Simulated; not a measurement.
# Band gap of LaBi (honeycomb monolayer) from density functionals to GW, part 2 of 2

Aim: the gap of LaBi (honeycomb monolayer) at several levels of theory on one structure, with the time that each takes.

Density functionals, hybrids and G0W0, plane waves, PAW. Known limits of the many-body steps: finite bands, screening cutoff and k mesh; no spin-orbit coupling in G0W0; screening cutoff under 40 eV in some runs.

So far. Step 5 (PBE0 on the 3×3×1 mesh): Over mesh and listed points the gap is 2.583 eV, from k = (0.500, 0.000, 0.000) to k = Γ. The least direct gap found is 2.672 eV, at k = Γ. On the 3×3×1 mesh alone the same run gives 2.672 eV, so that mesh misses an edge of PBE0: 2.672 − 2.583 = +0.089 eV. PBE0 against HSE06: 2.583 − 1.934 = +0.649 eV, with the same mesh, files and cutoff, and both edges at the same k points.

In doubt: masses and optical values from hybrid runs of this build are listed as unsure (step 7), which bears on the screening that GW takes from such a start.

### 7. G0W0@HSE06, 3×3×1 mesh, 362 empty bands, screening to 42 eV

This step: G0W0 on HSE06, plane waves, PAW.

File input.yaml:

```yaml
crystal:
  lattice:
    - [5.4052815204, 0.0, 0.0]
    - [-2.7026407602, 4.6811111113, 0.0]
    - [0.0, 0.0, 23.2]
  atoms:
    - { symbol: La, position: [0.3333333333, 0.6666666667, 0.4995783289] }
    - { symbol: Bi, position: [0.6666666667, 0.3333333333, 0.5004216711] }
  periodic: [true, true, false]
kpoints:
  mp_grid: { grid: [3, 3, 1] }
hamiltonian:
  xc: hse06
scf:
  occupations: { method: fixed }
gw:
  n_empty_bands: 362
  ecut_chi: 42.0
  qp_bands: [v2, c2]
  qp_kpoints: band_edges
  screening: { model: contour_deformation }
```

Run with:

```sh
dft run input.yaml --threads 4 --pin off --max-ram 13824MiB --backend cpu --events-out ev --progress --plain --runs-dir out
```

Numbers of over 12 decimals in the logs are rounded to 6 here.

What it wrote:

```text
[...]
Crystal: 2 atoms, lattice volume = 587.023 Å³
Basis set: ecut = 420 eV, 11447 PW (Γ)
Bands: 17, of which v1, the nominal top of the filled ones, is band 13 counted from 1 (12 counted from 0)
Symmetry: 6 space group operations
[...]
k-points: 3 of 9 (time reversal used)
[...]
SCF iter   1: F=—  HF=-18646.606209 eV  |F-HF|=—  |Δ(HF+E_count)|=         —  Δρ=1.32e-3  dr2=2.03e-2  ethr=1.77e-3  ⟨swp⟩=7.3  Hψ=255  notcnv=0
[...]
1    14     -2.0482    -4.1893    -3.2821    -7.9035  0.7479    -1.6085    -1.6162  root
     1    15     -1.7772    -6.6933    -3.6267   -10.9636  0.7236    -1.1158    -1.1336  root
     2    12     -4.8070   -11.9852     0.7529   -10.7636  0.7415    -5.2827    -5.2756  root
     2    13     -4.4935   -13.5415     1.0612   -12.0979  0.7594    -4.8800    -4.8759  root
     2    14     -2.3624    -7.7071    -2.9011   -11.3581  0.7515    -1.5953    -1.6125  root
     2    15     -2.2855    -5.8690    -3.1401    -9.5900  0.7462    -1.6929    -1.7046  root
[key lines of the parts left out:]
Free energy (F): -18655.115290 eV
Fermi energy:    -4.488802 eV
```

Elapsed: 5.6 min, on 4 threads of Arm Neoverse V1, shared host; peak memory 2.5 GiB; 21 min of CPU time.

This step gave:

```yaml
bands_summed: 375
plane_waves_in_the_screening_matrix: 355
g0w0_gap_over_the_corrected_points: 2.716 eV
k_of_the_valence_top: 0.3333, 0.3333, 0
k_of_the_conduction_bottom: 0, 0, 0
starting_gap_on_the_mesh: 1.983 eV
z_at_the_valence_top: 0.7594
z_at_the_conduction_bottom: 0.7764
least_direct_g0w0_gap_over_the_corrected_points: 2.855 eV
```

Over all 3 irreducible mesh points the G0W0 gap is 2.716 eV, from k = (0.333, 0.333, 0.000) to k = Γ. The HSE06 gap of this run on the mesh is 1.983 eV. Other states bound it: the two that bound the G0W0 gap lie 1.988 eV apart in HSE06, so state for state the correction is 2.716 − 1.988 = +0.728 eV, while gap against gap it is 2.716 − 1.983 = +0.733 eV. G0W0@HSE06 against G0W0@PBE with 375 bands (a further run, in the table below): 2.716 − 2.627 = +0.089 eV, with the same mesh, files and cutoffs, and both edges at the same k points.

### 8. Gap and time by level

Each gap is the least one over the points named; times are wall times on shared hosts, not benchmarks. A G0W0 time includes the run's own self-consistent start. Runs with listed points see these and the mesh alone, so an edge that moves elsewhere is missed. Rows marked * are further runs, not shown as steps, whose inputs differ from the G0W0 step on the same start in the columns given; solver thresholds can differ too. Symmetry makes (0.500, 0.000, 0.000) and (0.000, -0.500, 0.000) one point.

```
     level   mesh       files, cutoff  bands summed, screening                         points  gap (eV)             valence top  conduction bottom  least direct gap (eV)     time
       PBE  3×3×1  soft_2 PAW, 420 eV                        -                  mesh and path     1.267   (0.433, 0.133, 0.000)                  Γ                  1.411    5.2 s
   PBE+SOC  6×6×1  soft_2 PAW, 420 eV                        -                  mesh and path     1.007   (0.333, 0.333, 0.000)                  Γ                  1.256     40 s
     HSE06  3×3×1  soft_2 PAW, 420 eV                        -         mesh and listed points     1.934   (0.500, 0.000, 0.000)                  Γ                  1.983     61 s
      PBE0  3×3×1  soft_2 PAW, 420 eV                        -         mesh and listed points     2.583   (0.500, 0.000, 0.000)                  Γ                  2.672     58 s
 G0W0@PBE*  3×3×1  soft_2 PAW, 420 eV               141, 21 eV  all 3 irreducible mesh points     2.551   (0.333, 0.333, 0.000)                  Γ                  2.776     13 s
 G0W0@PBE*  3×3×1  soft_2 PAW, 420 eV               375, 42 eV  all 3 irreducible mesh points     2.627   (0.333, 0.333, 0.000)                  Γ                  2.816     62 s
  G0W0@PBE  3×3×1  soft_2 PAW, 420 eV               793, 70 eV  all 3 irreducible mesh points     2.703   (0.333, 0.333, 0.000)                  Γ                  2.853    5 min
 G0W0@PBE*  3×3×1  soft_2 PAW, 420 eV             1447, 105 eV  all 3 irreducible mesh points     2.753   (0.333, 0.333, 0.000)                  Γ                  2.878   14 min
 G0W0@PBE*  6×6×1  soft_2 PAW, 420 eV               375, 42 eV  all 7 irreducible mesh points     2.277  (0.000, -0.500, 0.000)                  Γ                  2.789  3.4 min
G0W0@HSE06  3×3×1  soft_2 PAW, 420 eV               375, 42 eV  all 3 irreducible mesh points     2.716   (0.333, 0.333, 0.000)                  Γ                  2.855  5.6 min
```

### 9. Results

```
PBE, over mesh and path                                         : 1.267 eV
PBE+SOC, over mesh and path                                     : 1.007 eV
HSE06, over mesh and listed points                              : 1.934 eV
PBE0, over mesh and listed points                               : 2.583 eV
G0W0@PBE (793 bands, 3×3×1), over all 3 irreducible mesh points : 2.703 eV
G0W0@HSE06, over all 3 irreducible mesh points                  : 2.716 eV
known limits                                                    : finite bands, screening cutoff and k mesh; no spin-orbit coupling in G0W0; screening cutoff under 40 eV in some runs
```

What this shows: The rows run from 1.007 eV (PBE+SOC) to 2.753 eV (G0W0@PBE (1447 bands, 3×3×1)). They differ in mesh, bands and screening cutoff of G0W0 and the points over which the gap was sought as well as in level, so only pairs that share these are like for like. PBE0 against HSE06: 2.583 − 1.934 = +0.649 eV, with the same mesh, files and cutoff, and both edges at the same k points. G0W0@HSE06 against G0W0@PBE with 375 bands: 2.716 − 2.627 = +0.089 eV, with the same mesh, files and cutoffs, and both edges at the same k points. G0W0@PBE (793 bands, 3×3×1) moves the gap of its own start on the mesh by 2.703 − 1.284 = +1.419 eV, between the same two levels. Over mesh and path, PBE puts the valence top at k = (0.433, 0.133, 0.000), where no G0W0 correction was computed. The G0W0 gap over the whole zone is therefore not known from this run; at its settings it can only be equal to or under the 2.703 eV found, and no correction is carried over from another point. For the start itself the gap is 1.267 eV over mesh and path and 1.284 eV on the mesh of the G0W0 run. G0W0@HSE06 moves the gap of its own start on the mesh by 2.716 − 1.983 = +0.733 eV, with other states at the edges (they lie 1.988 eV apart at the start). Over mesh and listed points, HSE06 puts the valence top at k = (0.500, 0.000, 0.000), where no G0W0 correction was computed. The G0W0 gap over the whole zone is therefore not known from this run; at its settings it can only be equal to or under the 2.716 eV found, and no correction is carried over from another point. For the start itself the gap is 1.934 eV over mesh and listed points and 1.983 eV on the mesh of the G0W0 run. What spin-orbit coupling does to the G0W0 levels was not computed, so no sum with the G0W0 gap is formed. For G0W0@PBE: from 141 bands and 21 eV to 1447 bands and 105 eV the gap moves by 2.753 − 2.551 = +0.202 eV (rung by rung 2.551, 2.627, 2.703, 2.753 eV); bands and screening cutoff rise together, so their parts are not told apart. A line in one over the bands through the two highest rungs gives 2.753 + (2.753 − 2.703) × 793 / (1447 − 793) = 2.814 eV, and through the pair below 2.703 + (2.703 − 2.627) × 375 / (793 − 375) = 2.771 eV. The two differ by 0.043 eV, not under the 0.030 eV asked, so the law does not hold well over these rungs and the limit is not known. The other G0W0 rows are shown at one basis each (375 bands), so their distance from the limit is not known here. With the 6×6×1 mesh in place of the 3×3×1 mesh and all else as in the G0W0@PBE row with 375 bands, the gap differs by 2.277 − 2.627 = −0.350 eV, and that of the start by 1.267 − 1.284 = −0.017 eV; an edge lies at another k point, so this need not be the shift of one pair of states. For G0W0@PBE (793 bands, 3×3×1): the program marks 3 of the 12 corrected levels as in doubt (Z under floor, energies apart, Σc rises), neither edge state among them. The G0W0 runs are scalar-relativistic. The cell holds La; where the f levels lie against the gap was not analysed here. G0W0 is shown with one set of atomic data (soft_2 PAW), so the error from the files is not known here. A screening cutoff under 40 eV is crude: G0W0@PBE with 141 bands at 21 eV.

[Paths, hosts, dates, memory and timing lines, banners, echoed tables and standing remarks are left out of the program output.]

[Logs are printed without paths, hosts, clocks, repeated set-up lines and the standing remarks that a program may print on its own settings, such as how far it seeks lower states.]

[Runs of the session that timed out or met a known fault of the program may be left out.]

[Cells called generated may have been cut or substituted from an entry of the Crystallography Open Database or the Materials Project.]

[Hosts, paths, dates, database ids (printed as entryN), source tags and the programs' standing remarks are cut or masked in the printed files.]
